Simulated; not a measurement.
# Sn wire along [100], 21 atoms a period, H-terminated: bands by functional and under strain, part 2 of 3

What gap, if any, does the Sn wire along [100], 21 atoms a period, H-terminated have, and how does it change with the functional and under strain?

DFT PBE, plane waves, PAW; relaxation of a wire's period; PAW set soft_1 (the session's first sound run).

So far. Step 2 (Relaxation of atoms and period): The cell's length comes to 6.655 Å with spin left out.

**3. The perfect wire**

This step: DFT PBE, plane waves, PAW; bands of a perfect wire; PAW set soft_1.

At the relaxed period the bands are computed along the axis; those that cross an energy going forward count the channels that a perfect wire would open there.

File input.yaml:

```yaml
crystal:
  lattice:
    - [18.796, 0.0, 0.0]
    - [0.0, 18.796, 0.0]
    - [0.0, 0.0, 6.6551997944]
  atoms:
    - { symbol: Sn, position: [0.325858855, 0.325858855, 0.998263538] }
    - { symbol: Sn, position: [0.325858855, 0.674126564, 0.001736462] }
    - { symbol: Sn, position: [0.49999271, 0.49999271, 0.0] }
    - { symbol: Sn, position: [0.674126564, 0.325858855, 0.001736462] }
    - { symbol: Sn, position: [0.674126564, 0.674126564, 0.998263538] }
    - { symbol: H, position: [0.175287629, 0.544172418, 0.132399237] }
    - { symbol: H, position: [0.455813001, 0.824697791, 0.132399237] }
    - { symbol: H, position: [0.544172418, 0.175287629, 0.132399237] }
    - { symbol: H, position: [0.824697791, 0.455813001, 0.132399237] }
    - { symbol: H, position: [0.272028282, 0.272028282, 0.147247315] }
    - { symbol: H, position: [0.727957138, 0.727957138, 0.147247315] }
    - { symbol: Sn, position: [0.23906435, 0.592378726, 0.262480762] }
    - { symbol: Sn, position: [0.412704225, 0.412704225, 0.250161889] }
    - { symbol: Sn, position: [0.407606694, 0.760921069, 0.262480762] }
    - { symbol: Sn, position: [0.592378726, 0.23906435, 0.262480762] }
    - { symbol: Sn, position: [0.587281194, 0.587281194, 0.250161889] }
    - { symbol: Sn, position: [0.760921069, 0.407606694, 0.262480762] }
    - { symbol: H, position: [0.193753286, 0.649442028, 0.423096506] }
    - { symbol: H, position: [0.350543391, 0.806232134, 0.423096506] }
    - { symbol: H, position: [0.649442028, 0.193753286, 0.423096506] }
    - { symbol: H, position: [0.806232134, 0.350543391, 0.423096506] }
    - { symbol: Sn, position: [0.324531941, 0.49999271, 0.5] }
    - { symbol: Sn, position: [0.49999271, 0.324531941, 0.5] }
    - { symbol: Sn, position: [0.49999271, 0.675453479, 0.5] }
    - { symbol: Sn, position: [0.675453479, 0.49999271, 0.5] }
    - { symbol: H, position: [0.193753286, 0.350543391, 0.576903494] }
    - { symbol: H, position: [0.350543391, 0.193753286, 0.576903494] }
    - { symbol: H, position: [0.649442028, 0.806232134, 0.576903494] }
    - { symbol: H, position: [0.806232134, 0.649442028, 0.576903494] }
    - { symbol: Sn, position: [0.23906435, 0.407606694, 0.737519238] }
    - { symbol: Sn, position: [0.407606694, 0.23906435, 0.737519238] }
    - { symbol: Sn, position: [0.412704225, 0.587281194, 0.749838111] }
    - { symbol: Sn, position: [0.587281194, 0.412704225, 0.749838111] }
    - { symbol: Sn, position: [0.592378726, 0.760921069, 0.737519238] }
    - { symbol: Sn, position: [0.760921069, 0.592378726, 0.737519238] }
    - { symbol: H, position: [0.272028282, 0.727957138, 0.852752685] }
    - { symbol: H, position: [0.727957138, 0.272028282, 0.852752685] }
    - { symbol: H, position: [0.175287629, 0.455813001, 0.867600763] }
    - { symbol: H, position: [0.455813001, 0.175287629, 0.867600763] }
    - { symbol: H, position: [0.544172418, 0.824697791, 0.867600763] }
    - { symbol: H, position: [0.824697791, 0.544172418, 0.867600763] }
kpoints:
  mp_grid: { grid: [1, 1, 13] }
  band_path: { path: ["Γ", Z], npoints: 90 }
scf:
  occupations: { method: fermi_dirac, width: 0.05 }
hamiltonian:
  xc: pbe
  pseudopotentials: { kind: paw, paw: { folder: soft_1 } }
output:
  dos: { e_range: [-5, 4] }
  write_potential: true
  write_density: true
  volumetric_format: npy
```

Run with:

```console
dft run input.yaml --threads 8 --pin off --max-ram 16384MiB --backend cpu --events-out ev --progress --plain --runs-dir out
```

Numbers of over 12 decimals in the logs are rounded to 6 here.

Output:

```text
[...]
Crystal: 41 atoms, lattice volume = 2351.213 Å³
Basis set: ecut = 420 eV, 46011 PW (Γ)
Bands: 198, of which v1, the nominal top of the filled ones, is band 157 counted from 1 (156 counted from 0)
Symmetry: 8 space group operations
[...]
k-points: 7 of 13
[...]
SCF iter   1: F=—  HF=-126824.662163 eV  |F-HF|=—  |Δ(HF+E_count)|=         —  Δρ=2.87e-2  dr2=2.02e1  ethr=3.10e-3  ⟨swp⟩=7.0  Hψ=6467  notcnv=0  defer=60
[...]
SCF iter  10: F=-126819.019089 eV  HF=-126819.019089 eV  |F-HF|=1.95e-8  |Δ(HF+E_count)|=   5.79e-7  Δρ=1.13e-6  dr2=5.56e-8  ethr=3.18e-11  ⟨swp⟩=15.7  Hψ=7672  notcnv=0
SCF 1 converged in 10 iterations: F = -126819.019089 eV  dr2 = 5.56e-8
[...]
NSCF: frozen V_eff on 91 k-points
WARN: The output density's exchange-correlation potential varies sharply where the density is thin. Do not read a vacuum level from v_tot or v_xc, or from such a field of the output density. On a cell that repeats whose density bears no net charge and no dipole along the vacuum's axis use v_es (v_loc + v_h of the components); under efield.dipole_correction with no amplitude use v_es + v_field, which holds any externa [...]
SCF converged after 10 iterations
Free energy (F): -126819.019089 eV
[...]
Internal energy: -126819.019089 eV  (E = F + TS)
E sigma→0 (E₀):  -126819.019089 eV
Entropy (-TS):   -0.000000 eV (-0.000 meV/atom)
Fermi energy:    -0.580212 eV
[...]
--- Band table (eV; the first three rows and the last of 7) ---
  k-point 0: bands = [... 153 lower, -1.7120, -1.6445, -1.6445, -1.4514, 0.2738, 0.9861, 1.0532, 1.0948, ... 37 higher]
  k-point 1: bands = [... 153 lower, -1.7436, -1.6376, -1.6376, -1.4790, 0.3100, 1.0317, 1.0571, 1.0777, ... 37 higher]
  k-point 2: bands = [... 153 lower, -1.8246, -1.6188, -1.6188, -1.5543, 0.4047, 0.8988, 0.8988, 1.0389, ... 37 higher]
  k-point 6: bands = [... 153 lower, -1.9238, -1.9001, -1.8176, -1.8176, 0.5040, 0.5565, 0.5770, 0.5770, ... 37 higher]
```

Run time: 12 min. Hardware: 8 threads of AMD EPYC 7R43, shared host; peak memory 14 GiB; 1.6 h of CPU time.

In the SCF lines HF is the Harris–Foulkes energy and dr2 the Hartree energy of the density residual, in eV; the loop may stop once dr2 is under the threshold and the program's other checks hold. Hψ counts applications of the Hamiltonian.

Numbers from this step:

| Item | Value |
| --- | --- |
| band gap | 1.725 eV |

Electronic bands along the path, in eV, zero at the Fermi level; v1 is the highest filled band, c1 the lowest empty one:

```tsv
point	v4	v3	v2	v1	c1	c2	c3	c4
Γ	-1.13	-1.06	-1.06	-0.87	0.85	1.57	1.63	1.68
halfway	-1.36	-1.11	-1.02	-1.02	1.12	1.28	1.28	1.50
Z	-1.36	-1.31	-1.28	-1.28	1.09	1.11	1.16	1.16
```

The gap is 1.73 eV, with spin left out.

On this path the gap is direct, 1.73 eV, with the valence top at Γ and the conduction bottom at Γ.

**4. Another level of theory**

This step: DFT r2SCAN, plane waves, PAW; bands of a perfect wire at the PBE geometry; PAW set soft_1.

The atoms stay at the PBE geometry and the functional changes. r2SCAN also reads the kinetic-energy density; it often gives larger moments and wider gaps than PBE, at a higher cost.

input.yaml, as its differences from that of step 3:

```diff
@@ -48,3 +48,3 @@
 kpoints:
-  mp_grid: { grid: [1, 1, 13] }
+  mp_grid: { grid: [1, 1, 10] }
   band_path: { path: ["Γ", Z], npoints: 90 }
@@ -53,8 +53,3 @@
 hamiltonian:
-  xc: pbe
+  xc: r2scan
   pseudopotentials: { kind: paw, paw: { folder: soft_1 } }
-output:
-  dos: { e_range: [-5, 4] }
-  write_potential: true
-  write_density: true
-  volumetric_format: npy
```

Output:

```text
Engine: dft, x86_64-unknown-linux-gnu
Pseudopotentials: kind: paw
Pseudopotential: Sn, paw, valence charge 14, recommended cutoff 500 eV (meta_gga), soft_1/Sn.paw
Pseudopotential: H, paw, valence charge 1, recommended cutoff 500 eV (meta_gga), soft_1/H.paw
Functional definition: r2SCAN
  parameter k0 = 0.174
  parameter k1 = 0.065
  parameter a1 = 4.9479
  exchange = r2scan_x(k0 = k0, k1 = k1, a1 = a1)
  correlation = r2scan_c
Crystal: 41 atoms, lattice volume = 2351.213 Å³
Basis set: ecut = 500 eV, 59633 PW (Γ), exchange–correlation on 576×576×200 points (64 copies of the dense FFT grid, shifted against one another)
Bands: 198, of which v1, the nominal top of the filled ones, is band 157 counted from 1 (156 counted from 0)
Symmetry: 8 space group operations
Space group: P-42m (ITA 111), of the structure as read, at distance tolerance 1.3e-4 Å
k-points: 6 of 10
Non-local potential: Sn, projectors of the file, l = 0: 2, l = 1: 2, l = 2: 2, l = 3: 1
Non-local potential: H, projectors of the file, l = 0: 2, l = 1: 1
PAW form: soft (Blöchl's): semilocal exchange-correlation on the pseudo side does not see the compensation charge
PAW frozen core: Sn, regenerated for the run's functional (the file was generated under x = pbe(κ = 0.804, μ = 0.219515), c = pbe(β = 0.066725))
PAW one-centre angular grid: Sn, 590 points (default); XC on 160 Gauss nodes
PAW one-centre angular grid: H, 302 points (default); XC on 160 Gauss nodes
Initial density: superposition of atomic densities (neutral atoms: chi_scale 0, normalization atom)
Initial wavefunctions: pseudopotential atomic-orbital guess
Functional: x = r2scan, c = r2scan; τ floored in thin density (d = 2e-4 eV/Å³)
SCF iter   1: F=—  HF=-127126.086696 eV  |F-HF|=—  |Δ(HF+E_count)|=         —  Δρ=2.73e-2  dr2=1.80e1  dr2_τ=1.43e-1  ethr=3.10e-3  ⟨swp⟩=6.7  Hψ=4990  notcnv=0  defer=62
preconditioner: auto → Resta (q_TF=auto, 1.951 Å⁻¹)  ε∞=1.9  [insulator: Δε(μ)=1.780 eV  Ē_g=8.467 eV  σ=0.050 eV  W_gap=1.00  n_scr=304 (ndim 8)  ℏωp=7.8 eV  f_vac=0.536  D(μ)=0.00/eV (n_scr^D=0)  ε∞_Penn≈1.9  vacuum switching on, ρ_ref=5.2e-3 e/Å³]
SCF iter   2: F=—  HF=-127123.108872 eV  |F-HF|=—  |Δ(HF+E_count)|=    2.98e0  Δρ=1.17e-2  dr2=4.02e0  dr2_τ=2.89e-2  ethr=3.10e-3  ⟨swp⟩=3.2  Hψ=1654  notcnv=0  defer=194
SCF iter   3: F=—  HF=-127123.111843 eV  |F-HF|=—  |Δ(HF+E_count)|=   2.97e-3  Δρ=4.24e-3  dr2=2.38e0  dr2_τ=9.02e-3  ethr=1.28e-3  ⟨swp⟩=3.3  Hψ=1676  notcnv=0  defer=188
SCF iter   4: F=—  HF=-127122.798387 eV  |F-HF|=—  |Δ(HF+E_count)|=   3.13e-1  Δρ=1.30e-3  dr2=7.78e-2  dr2_τ=1.17e-3  ethr=7.58e-4  ⟨swp⟩=4.0  Hψ=1343  notcnv=0  defer=188
SCF iter   5: F=—  HF=-127122.838378 eV  |F-HF|=—  |Δ(HF+E_count)|=   4.00e-2  Δρ=4.67e-4  dr2=4.56e-3  dr2_τ=1.88e-4  ethr=2.48e-5  ⟨swp⟩=2.7  Hψ=1737  notcnv=0  defer=191
SCF iter   6: F=—  HF=-127122.849449 eV  |F-HF|=—  |Δ(HF+E_count)|=   1.11e-2  Δρ=1.33e-4  dr2=4.36e-4  dr2_τ=1.65e-5  ethr=1.45e-6  ⟨swp⟩=3.0  Hψ=1975  notcnv=0  defer=191
SCF iter   7: F=—  HF=-127122.850956 eV  |F-HF|=—  |Δ(HF+E_count)|=   1.51e-3  Δρ=2.77e-5  dr2=3.46e-5  dr2_τ=8.92e-7  ethr=1.39e-7  ⟨swp⟩=2.8  Hψ=2167  notcnv=0  defer=191
SCF iter   8: F=—  HF=-127122.851063 eV  |F-HF|=—  |Δ(HF+E_count)|=   1.07e-4  Δρ=1.04e-5  dr2=5.52e-6  dr2_τ=8.76e-8  ethr=1.10e-8  ⟨swp⟩=2.5  Hψ=2001  notcnv=0  defer=191
SCF iter   9: F=—  HF=-127122.851074 eV  |F-HF|=—  |Δ(HF+E_count)|=   1.06e-5  Δρ=3.27e-6  dr2=4.17e-7  dr2_τ=8.05e-9  ethr=1.76e-9  ⟨swp⟩=2.5  Hψ=1942  notcnv=0  defer=191
SCF iter  10: F=-127122.851075 eV  HF=-127122.851075 eV  |F-HF|=6.09e-8  |Δ(HF+E_count)|=   1.49e-6  Δρ=1.14e-6  dr2=6.21e-8  dr2_τ=1.23e-9  ethr=3.18e-11  ⟨swp⟩=16.8  Hψ=6726  notcnv=0
SCF 1 converged in 10 iterations: F = -127122.851075 eV  dr2 = 6.21e-8
[...]
NSCF: frozen V_eff on 91 k-points
```

It took 16 min on 8 threads; peak memory 14 GiB.

The run was cut off at the time limit after its SCF cycle had converged; no result of it is taken.

**5. Levels at the same atoms**

This step: DFT HSE06, plane waves, PAW; levels of a perfect wire at the PBE geometry; PAW set soft_1.

The atoms stay at the PBE geometry and the functional changes. HSE06 mixes in a quarter of short-range exact exchange, which removes part of the self-interaction that closes gaps; it is dear, so the mesh is thinner and no path is run. Against the first PBE run of this kind, the mesh along the wire has 5 points against 13.

input.yaml, as its differences from that of step 4:

```diff
@@ -48,4 +48,3 @@
 kpoints:
-  mp_grid: { grid: [1, 1, 10] }
-  band_path: { path: ["Γ", Z], npoints: 90 }
+  mp_grid: { grid: [1, 1, 5] }
 scf:
@@ -53,3 +52,3 @@
 hamiltonian:
-  xc: r2scan
+  xc: hse06
   pseudopotentials: { kind: paw, paw: { folder: soft_1 } }
```

Output:

```text
[...]
Crystal: 41 atoms, lattice volume = 2351.213 Å³
Basis set: ecut = 420 eV, 46011 PW (Γ)
Bands: 198, of which v1, the nominal top of the filled ones, is band 157 counted from 1 (156 counted from 0)
Symmetry: 8 space group operations
[...]
k-points: 3 of 5
[...]
SCF iter   7: F=-126819.039369 eV  HF=-126819.039399 eV  |F-HF|=2.94e-5  |Δ(HF+E_count)|=   3.09e-4  Δρ=1.10e-4  dr2=2.09e-4  ethr=6.63e-7  ⟨swp⟩=4.0  Hψ=1398  notcnv=0
[...]
Internal energy: -126906.851427 eV  (E = F + TS)
E sigma→0 (E₀):  -126906.851427 eV
Fermi energy:    -0.602389 eV
[...]
--- Band table (eV) ---
  k-point 0: bands = [... 153 lower, -2.1010, -2.0212, -2.0212, -1.8031, 0.5938]
  k-point 1: bands = [... 153 lower, -2.2790, -1.9780, -1.9752, -1.9752, 0.7797]
  k-point 2: bands = [... 153 lower, -2.3353, -2.2685, -2.0930, -2.0930, 0.7811]
  guard bands above this table: 40 of the run's 198 bands. The solve was not asked for them (output.publish_guard_bands: true or output.eigenvalues: true publishes all)
[key lines of the parts left out:]
Free energy (F): -126906.851427 eV
```

It took 13 min on 8 threads; peak memory 10 GiB; 1.6 h of CPU time.

This step gave:

```
band gap : 2.397 eV
```

The gap is 2.40 eV, against 1.73 eV under PBE at the relaxed period.

(Continued in part 3 of 3.)

[Logs are printed without paths, hosts, clocks, repeated set-up lines and the standing remarks that a program may print on its own settings, such as how far it seeks lower states.]

[Hosts, paths, dates, database ids (printed as entryN), source tags and the programs' standing remarks are cut or masked in the printed files.]
